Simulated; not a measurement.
# WS2/WSe2 (heterobilayer): band gap by G0W0 on PBE, part 2 of 2

Aim: the quasiparticle gap of WS2/WSe2 (heterobilayer), starting from PBE.

PBE, then G0W0 on it, plane waves, PAW. Known limits of the many-body steps: not at the basis limit; coarse mesh for a sheet; no spin-orbit coupling.

So far. Step 3 (Bands along the symmetry lines): The gap is direct, at (0.333, 0.333, 0.000).

**4. G0W0 on the 9×9×1 mesh**

Now the one-shot GW correction: screening in the RPA, then the self-energy of the levels asked for.

This step: G0W0 on PBE, plane waves, PAW.

Input file input.yaml:

```yaml
crystal:
  lattice:
    - [3.2170112276, 0.0, 0.0]
    - [-1.6085056138, 2.7860134473, 0.0]
    - [0.0, 0.0, 42.2]
  atoms:
    - { symbol: W, position: [0.3333333333, 0.6666666667, 0.4241978295] }
    - { symbol: S, position: [0.6666666667, 0.3333333333, 0.4610241516] }
    - { symbol: S, position: [0.6666666667, 0.3333333333, 0.3873417109] }
    - { symbol: W, position: [0.6666666667, 0.3333333333, 0.5721357674] }
    - { symbol: Se, position: [0.3333333333, 0.6666666667, 0.6126582891] }
    - { symbol: Se, position: [0.3333333333, 0.6666666667, 0.5316346086] }
  periodic: [true, true, false]
kpoints:
  mp_grid: { grid: [9, 9, 1] }
hamiltonian:
  xc: pbe
  pseudopotentials: { kind: paw, paw: { folder: "./paw" } }
scf:
  occupations: { method: fixed }
  convergence: { dr2_threshold: 1.0e-10 }
gw:
  n_empty_bands: 733
  ecut_chi: 90.0
  qp_bands: [v2, c2]
  qp_kpoints: band_edges
  screening: { model: contour_deformation }
```

Command:

```bash
dft run input.yaml --threads 3 --pin off --max-ram 92160MiB --backend cuda --events-out ev --progress --plain --runs-dir out --devices 1 --max-vram 13GiB
```

Numbers of over 12 decimals in the logs are rounded to 6 here.

What it wrote:

```text
GPUs: using 1 of 1 available (devices: 1).
[...]
GPU FFT provider: cuFFT
GPU libraries: cuBLAS 13.8.2, cuFFT 12.4.0, cuSOLVER 12.3.4
Crystal: 6 atoms, lattice volume = 378.223 Å³
Basis set: ecut = 420 eV, 7521 PW (Γ)
Bands: 44, of which v1, the nominal top of the filled ones, is band 36 counted from 1 (35 counted from 0)
Symmetry: 6 space group operations
[...]
k-points: 12 of 81 (time reversal used)
[...]
GPU buffer pool allocated for 165888 grid points (all kernels)
[...]
SCF iter   1: F=—  HF=-33518.866003 eV  |F-HF|=—  |Δ(HF+E_count)|=         —  Δρ=2.24e-2  dr2=2.66e0  ethr=3.10e-3  ⟨swp⟩=7.2  Hψ=2636  notcnv=0  defer=61
[...]
SCF iter  17: F=-33518.147569 eV  HF=-33518.147569 eV  |F-HF|=1.46e-11  |Δ(HF+E_count)|=  5.82e-11  Δρ=6.77e-8  dr2=6.30e-11  ethr=1.00e-12  ⟨swp⟩=19.8  Hψ=2750  notcnv=0
SCF 1 converged in 17 iterations: F = -33518.147569 eV  dr2 = 6.30e-11
[...]
the band table was solved once the SCF had ended and its energy, with any forces and stress, was formed, with the checks that follow a solve (3035 applications of the Hamiltonian). They found nothing against the state; the energy, forces and stress were not computed again (output.eigenvalues in the input reference)
[...]
G₀W₀ screening: q 1/12
[... further progress lines ...]
[...]
SCF converged after 17 iterations
Free energy (F): -33518.147569 eV
[...]
Internal energy: -33518.147569 eV  (E = F + TS)
E sigma→0 (E₀):  -33518.147569 eV
Fermi energy:    -5.038652 eV
[...]
--- Band table (eV; the first three rows and the last of 12) ---
  k-point 0: bands = [... 32 lower, -5.9985, -5.9985, -5.8487, -5.1044, -2.9241, -2.9241, -2.7335, -2.7335, ... 4 higher]
  k-point 1: bands = [... 32 lower, -6.3260, -6.1221, -5.8704, -5.3734, -3.0604, -2.9981, -2.9046, -2.5713, ... 4 higher]
  k-point 2: bands = [... 32 lower, -6.6338, -6.4864, -6.3222, -5.9873, -3.4382, -3.1891, -3.0296, -2.6920, ... 4 higher]
  k-point 11: bands = [... 32 lower, -7.9147, -7.5712, -5.7531, -5.0387, -4.0599, -3.0597, -2.7230, -2.0396, ... 4 higher]
--- G₀W₀: contour deformation, 7 samples at zero and on the imaginary axis and 2 off it, 81 q-points, 733 empty bands' worth ---
  eigenvalues of the whole cell's RPA ε∞ on this k-mesh (on a slab, of 1 + 4πα/V) = 1.2499, 5.0068, 5.0068; static W/v taken at q = 0 is 0.372519
  bands read: the sum over 769 bands ends inside a degenerate multiplet in 1 slot, whose members it reads at an even weight; the widest, k=0: bands 769 to 770 (counted from 1) at 1/2 each
  gw.qp_kpoints: band_edges: 9 of 12 stored k-points solved, in 1 pass; an edge of the gap read off the rows below is read off those points alone
    valence top: of the k-points left out ik 7 came nearest to being solved in a further pass, in band 36 (counted from 1, as in the quasiparticle table): it holds the edge there only if its correction is more favourable than any solved in that band by at least 0.603 eV; those differ by 0.206 eV
    conduction bottom: of the k-points left out ik 5 came nearest to being solved in a further pass, in band 37 (counted from 1, as in the quasiparticle table): it holds the edge there only if its correction is more favourable than any solved in that band by at least 0.511 eV; those differ by 0.173 eV
    ik  band        ε_KS         Σx   Σc(E_QP)       V_xc       Z   E_QP_lin       E_QP  E_QP is
     0    35     -5.8487   -18.1587     0.9548   -16.9261  0.7379    -6.1280    -6.1264  root
     0    36     -5.1044   -19.0705     0.6094   -18.2587  0.7450    -5.3074    -5.3068  root
     0    37     -2.9241   -13.6404    -4.0646   -18.2416  0.7416    -2.3802    -2.3877  root
     0    38     -2.9241   -13.6404    -4.0646   -18.2416  0.7416    -2.3802    -2.3877  root
     1    35     -5.8704   -18.4423     0.9876   -17.1839  0.7381    -6.1428    -6.1412  root
     1    36     -5.3734   -19.0721     0.7734   -18.0829  0.7440    -5.5901    -5.5893  root
     1    37     -3.0604   -13.3797    -3.9293   -17.7878  0.7380    -2.5758    -2.5816  root
     1    38     -2.9981   -13.7672    -4.0175   -18.2758  0.7418    -2.5010    -2.5070  root
     3    35     -6.3846   -18.5142     1.3677   -16.8640  0.7302    -6.6689    -6.6671  root
     3    36     -5.9788   -18.9925     1.5769   -17.0490  0.7471    -6.3484    -6.3454  root
     3    37     -3.2448   -15.2835    -4.1361   -19.9196  0.7309    -2.7383    -2.7448  root
     3    38     -3.2029   -13.8552    -3.9853   -18.2505  0.7389    -2.7888    -2.7929  root
     4    35     -6.2027   -17.9549     1.4151   -16.1771  0.7427    -6.5693    -6.5655  root
     4    36     -5.7385   -18.3995     1.5672   -16.4236  0.7538    -6.1507    -6.1472  root
     4    37     -3.0620   -16.3335    -4.4614   -21.3265  0.7246    -2.5221    -2.5305  root
     4    38     -2.6784   -15.2565    -4.5262   -20.2502  0.7179    -2.2030    -2.2110  root
     6    35     -6.5147   -18.6831     1.7616   -16.5094  0.7430    -6.9308    -6.9269  root
     6    36     -5.8441   -19.3302     1.2087   -17.8611  0.7388    -6.1059    -6.1044  root
     6    37     -3.7097   -13.3944    -3.6079   -17.3818  0.7486    -3.3273    -3.3302  root
     6    38     -3.2759   -13.8336    -3.7967   -18.0399  0.7438    -2.8626    -2.8663  root
     8    35     -6.3259   -18.4492     1.1341   -17.0262  0.7402    -6.6165    -6.6148  root
     8    36     -5.5007   -18.1016     1.0705   -16.7059  0.7488    -5.8280    -5.8259  root
     8    37     -3.1246   -16.3279    -4.2702   -21.1016  0.7248    -2.6140    -2.6212  root
     8    38     -2.5090   -15.4910    -4.5813   -20.5356  0.7175    -2.0384    -2.0458  root
     9    35     -6.4880   -19.2439     1.1459   -17.8668  0.7331    -6.7204    -6.7192  root
     9    36     -5.6554   -18.8284     1.0022   -17.5762  0.7398    -5.9067    -5.9054  root
     9    37     -3.5741   -13.5625    -3.6142   -17.5403  0.7485    -3.2078    -3.2105  root
     9    38     -3.0355   -13.7829    -3.7571   -17.9239  0.7429    -2.6480    -2.6516  root
    10    35     -6.1270   -18.7377     0.7444   -17.7770  0.7395    -6.3440    -6.3433  root
    10    36     -5.3574   -18.3082     0.7166   -17.3460  0.7441    -5.6041    -5.6030  root
    10    37     -3.5174   -15.8329    -3.8064   -20.0960  0.7344    -3.0557    -3.0606  root
    10    38     -2.8127   -15.0376    -3.9186   -19.3555  0.7378    -2.4094    -2.4133  root
    11    35     -5.7531   -18.7374     0.3966   -18.1539  0.7429    -5.9406    -5.9400  root
    11    36     -5.0387   -18.3548     0.4523   -17.6839  0.7455    -5.2581    -5.2574  root
    11    37     -4.0599   -15.7758    -3.4820   -19.7055  0.7423    -3.6083    -3.6122  root
    11    38     -3.0597   -15.7499    -3.7944   -19.9659  0.7396    -2.6344    -2.6381  root
```

The job ended after 2.3 min (1 × NVIDIA H100 80GB HBM3 (shared by 6 runs) with 3 threads of AMD EPYC 7R13 (Zen 3), shared host; peak memory 3.8 GiB).

Numbers from this step:

```
bands summed                                 : 769
plane waves in the screening matrix          : 791
q-points in the mesh                         : 81
G0W0 gap on the mesh                         : 1.645 eV
k of the valence top                         : 0.3333, 0.3333, 0
k of the conduction bottom                   : 0.3333, 0.3333, 0
starting gap on the mesh                     : 0.9788 eV
Z at the valence top                         : 0.7455
Z at the conduction bottom                   : 0.7423
least direct G0W0 gap on the computed points : 1.645 eV
```

The gap on the mesh goes from 0.98 eV to 1.65 eV, a correction of +0.67 eV. Between the two edge states, bare exchange in place of the xc potential would open the gap by 4.60 eV, and correlation takes back 3.93 eV.

Limits: finite bands, cutoff and mesh; coarse mesh for a sheet; no spin-orbit coupling. v1 is the top filled band, c1 the lowest empty one. Levels before and after the correction, in eV, zero at the valence-band top of each column:

|  | conduction bottom | valence top |
| --- | --- | --- |
| Kohn-Sham | 0.98 | 0.00 |
| G0W0 | 1.65 | 0.00 |

|  | level | occupation | energy (eV) |
| --- | --- | --- | --- |
| Kohn-Sham | (0.333 0.333 0) v2 | 2 | -0.714 |
| Kohn-Sham | (0.333 0.333 0) v1 | 2 | 0.000 |
| Kohn-Sham | (0.333 0.333 0) c1 | 0 | 0.979 |
| Kohn-Sham | (0.333 0.333 0) c2 | 0 | 1.979 |
| G0W0 | (0.333 0.333 0) v2 | 2 | -0.683 |
| G0W0 | (0.333 0.333 0) v1 | 2 | 0.000 |
| G0W0 | (0.333 0.333 0) c1 | 0 | 1.645 |
| G0W0 | (0.333 0.333 0) c2 | 0 | 2.619 |

How the two edges are built up, in eV (the quasiparticle level is the starting level plus Σx plus Σc less Vxc):

| run | edge | start | Σx | Σc | Vxc | Z | QP |
| --- | --- | --- | --- | --- | --- | --- | --- |
| G0W0 | valence top | -5.04 | -18.35 | 0.45 | -17.68 | 0.75 | -5.26 |
| G0W0 | conduction bottom | -4.06 | -15.78 | -3.48 | -19.71 | 0.74 | -3.61 |

**5. Spin-orbit coupling**

The many-body steps leave out spin-orbit coupling, so its effect is taken from a two-component run, with twice the bands.

This step: DFT, PBE with spin-orbit coupling, plane waves, PAW.

Edit input.yaml of step 4 so:

```diff
@@ -15,13 +15,17 @@
   mp_grid: { grid: [9, 9, 1] }
+  band_path:
+    path: [[0.0, 0.0, 0.0], [0.5, 0.0, 0.0], [0.3333333333, 0.3333333333, 0.0]]
+    npoints: 1
 hamiltonian:
   xc: pbe
-  pseudopotentials: { kind: paw, paw: { folder: "./paw" } }
+  pseudopotentials: { kind: paw_fr, paw: { folder: "./paw" } }
 scf:
-  occupations: { method: fixed }
-  convergence: { dr2_threshold: 1.0e-10 }
-gw:
-  n_empty_bands: 733
-  ecut_chi: 90.0
-  qp_bands: [v2, c2]
-  qp_kpoints: band_edges
-  screening: { model: contour_deformation }
+  occupations: { method: fermi_dirac, width: 0.02 }
+  n_extra_bands: 12
+magnetization:
+  noncollinear: true
+  spin_orbit: true
+output:
+  eigenvalues: true
+  forces: true
+  stress: true
```

What it wrote:

```text
[...]
GPUs: using 1 of 1 available (devices: 1).
[...]
non-collinear run that drives no moment, with spin-orbit: no starting moment large enough to seed its density (crystal.atoms[].spin), no starting occupations that ask for one, no magnetisation constraint and no magnetic field, so the semilocal B_xc is pinned to zero
[...]
GPU FFT provider: cuFFT
GPU libraries: cuBLAS 13.8.2, cuFFT 12.4.0, cuSOLVER 12.3.4
Crystal: 6 atoms, lattice volume = 378.223 Å³
Basis set: ecut = 420 eV, 7521 PW (Γ), exchange–correlation on 48×48×576 points (8 copies of the dense FFT grid, shifted against one another)
Bands: 84, of which v1, the nominal top of the filled ones, is band 72 counted from 1 (71 counted from 0)
Symmetry: 6 space group operations + 6 with time reversal
[...]
k-points: 12 of 81 (time reversal used)
Projection manifold: j_resolved (fully-relativistic pseudo-atomic orbitals)
[...]
GPU buffer pool allocated for 165888 grid points (all kernels)
[...]
SCF iter   1: F=—  HF=-33568.486226 eV  |F-HF|=—  |Δ(HF+E_count)|=         —  Δρ=2.31e-2  dr2=2.76e0  dr2_m=0.00e0 (ungated)  ethr=3.10e-3  |M|=0.00e0 ∫|m|=0.00e0 μB  |m|>n=0.0e0 m-floor=0.0e0 τ_xc=0.0e0  β_m=0.30  ⟨swp⟩=12.0  Hψ=6646  notcnv=0
[...]
spin=Noncollinear: Resta preconditioning applied to the charge; magnetization (m_x, m_y, m_z) channels mix plain (no charge-response kernel on spin).
[...]
Absolute magnetization: 0.0000 μB (∫|m|)
  site 0: m = (+0.0000, +0.0000, +0.0000) μB, |m| = 0.0000 μB  (R = 1.00 Å)
  site 1: m = (+0.0000, +0.0000, +0.0000) μB, |m| = 0.0000 μB  (R = 1.00 Å)
  site 2: m = (+0.0000, +0.0000, +0.0000) μB, |m| = 0.0000 μB  (R = 1.00 Å)
  site 3: m = (+0.0000, +0.0000, +0.0000) μB, |m| = 0.0000 μB  (R = 1.04 Å)
  site 4: m = (+0.0000, +0.0000, +0.0000) μB, |m| = 0.0000 μB  (R = 1.04 Å)
  site 5: m = (+0.0000, +0.0000, +0.0000) μB, |m| = 0.0000 μB  (R = 1.04 Å)
Free energy (F): -33567.721243 eV
[...]
Internal energy: -33567.721243 eV  (E = F + TS)
E sigma→0 (E₀):  -33567.721243 eV
Fermi energy:    -4.455240 eV
[...]
--- Forces (eV/Å), atoms counted from 1 ---
  atom   1  W      0.00000000     0.00000000    -0.09027498
  atom   2  S      0.00000000    -0.00000000    -0.01992789
  atom   3  S      0.00000000     0.00000000    -0.11456820
  atom   4  W      0.00000000    -0.00000000     0.07504176
  atom   5  Se     0.00000000     0.00000000     0.14351536
  atom   6  Se     0.00000000     0.00000000     0.00619833
  max |Σ_I F_I| component: 1.56e-5 eV/Å
--- 2D stress c σ (N/m, compression-positive) ---
        4.281136       0.000000       0.000000
        0.000000       4.281136       0.000000
        0.000000       0.000000       0.000000
  P = ½ c Tr σ = 4.2811 N/m
--- Band table (eV; the first three rows and the last of 12) ---
  k-point 0: bands = [... 68 lower, -5.7393, -5.7393, -5.0557, -5.0557, -2.9934, -2.9934, -2.9476, -2.9476, ... 8 higher]
  k-point 1: bands = [... 68 lower, -5.8299, -5.7818, -5.3529, -5.3047, -3.1966, -3.1542, -2.9555, -2.9242, ... 8 higher]
  k-point 2: bands = [... 68 lower, -6.2971, -6.2894, -5.9250, -5.9225, -3.4989, -3.4845, -3.1797, -3.1665, ... 8 higher]
  k-point 11: bands = [... 68 lower, -5.9567, -5.5303, -5.2306, -4.8205, -4.0848, -4.0603, -3.1798, -3.0678, ... 8 higher]
[key lines of the parts left out:]
SCF converged after 12 iterations
Magnetization: |M| = 0.0000 μB,  M = (+0.0000, +0.0000, +0.0000) μB
```

Wall time 22 s (1 × NVIDIA H100 80GB HBM3 (shared by 6 runs) with 3 threads); peak memory 1.2 GiB; 11 s of CPU time.

This step gave:

| Item | Value |
| --- | --- |
| gap | 0.7357 eV |
| valence top at | K |
| conduction bottom at | K |
| least direct gap | 0.7357 eV |
| cell height | 42.2 Å |
| thickness between outer atoms | 9.508 Å |
| ionisation potential (top face) | 4.770 eV |
| electron affinity (top face) | 4.034 eV |

The gap stands −0.24 eV against PBE.

With spin-orbit coupling the PBE gap goes from 0.979 eV to 0.736 eV, a change of −0.243 eV, read at the same corners and edge points and on the mesh. Added to the G0W0 gap, 1.645 eV, it gives 1.402 eV.

**6. Outcome**

| Property | Result |
| --- | --- |
| PBE gap | 0.98 eV, direct |
| G0W0 gap on the mesh | 1.65 eV, from k = (0.333, 0.333, 0.000) to k = (0.333, 0.333, 0.000) |
| with the spin-orbit change | 1.40 eV |
| GW settings | 9×9×1 mesh, 733 empty bands, screening to 90 eV |
| known limits | not at the basis limit; coarse mesh for a sheet |

In words: The correction moves the gap on the mesh from 0.98 eV to 1.65 eV (+0.67 eV): the valence edge shifts by −0.22 eV and the conduction edge by +0.45 eV on the run's own scale; in a sheet such absolute shifts are far from their band limit. Z is 0.75 and 0.74 at the edges, as usual for well-defined quasiparticles. The GW step took 2.3 min, about 8.5 times the 16 s of the PBE step. The run is at finite bands, cutoff and mesh; with a second rung (339 bands and 50 eV gave 1.66 eV, 769 bands and 90 eV 1.65 eV), a line in one over the bands estimates the limit at 1.63 eV on this mesh. The mesh in the plane is coarse for a sheet; gap and any exciton binding can still move on denser ones.

[Paths, hosts, dates, memory and timing lines, banners, echoed tables and standing remarks are left out of the program output.]

[Logs are printed without paths, hosts, clocks, repeated set-up lines and the standing remarks that a program may print on its own settings, such as how far it seeks lower states.]

[Runs of the session that timed out or met a known fault of the program may be left out.]

[Cells called generated may have been cut or substituted from an entry of the Crystallography Open Database or the Materials Project.]

[Hosts, paths, dates, database ids (printed as entryN), source tags and the programs' standing remarks are cut or masked in the printed files.]
